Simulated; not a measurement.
Records of electronic-structure calculations.

**AlP(100) slab, H on both faces (144 atoms): support functions against a reference**

The cell holds 144 atoms: 54 Al, 54 P and 36 H. Cell: a = 11.589 Å, b = 11.589 Å, c = 26.755 Å, α = 90.0°, β = 90.0°, γ = 90.0°. It derives from AlP (zinc-blende). zinc-blende AlP (a = 5.463 A), (100) slab of 12 atomic planes, 3 x 3 surface cells, H on the broken bonds of both faces, 10 A of vacuum; displaced by a Gaussian of 0.02 A. Regions: slab, 108 atoms (54 Al and 54 P); hydrogen, 36 atoms (36 H). Vacuum lies along c.

```yaml
method: Kohn-Sham DFT, PBE, PAW (set soft_2), plane waves (and 3 further levels or steps)
program: unnamed code
settings_of_one_run: cutoff 420 eV, 1×1×1 k-mesh, Fermi-Dirac occupations, smearing width 0.025 eV, threads 4, repeats 1×1×1, PAW set soft 2
cost: 12 runs, 80 min in all on 4 threads of Arm Neoverse V2, shared host (the runs of this entry)
notes: One k-point samples the zone, so gaps and level spacings can miss the band edges. The program’s warnings: xc potential rough in thin density. 8 levels are partly filled by over 2 % (at Γ alone), and the list of levels jumps by 0.84 eV between -1.43 and -0.59 eV: the Fermi level sits among few, sparse states, as at a band edge, among defect levels or in a metal whose levels bunch into shells on a coarse mesh. The geometry was built by rule, was displaced at random and isn’t relaxed at this level: its force components are 0.40 eV/Å r.m.s. Beside vacuum, support functions can miss their usual error bounds without a warning. The Brillouin zone is sampled at Γ only, in a cell whose shortest periodic width is 12 Å, which is coarse for a cell with partly filled levels.
free_energy_per_atom: -489.1438 eV/atom
r_m_s_force_component: 0.4001 eV/Å
wall_time_of_the_10_dft_runs: 79 min
```

Against plane waves at 420 eV, the forces differ by 1.2 meV/Å (0.30 %) with support functions medium, and by 1.1 meV/Å in the closest run (support functions low). At 144 atoms the fastest of the runs at a preset level, support functions low, takes roughly 3.3 times the time of plane waves (whose run also made extra analyses, so the like-for-like ratio is larger), in 39 SCF cycles against 29.

[Logs are printed without paths, hosts, clocks, repeated set-up lines and the standing remarks that a program may print on its own settings, such as how far it seeks lower states.]

[Hosts, paths, dates, database ids (printed as entryN), source tags and the programs' standing remarks are cut or masked in the printed files.]
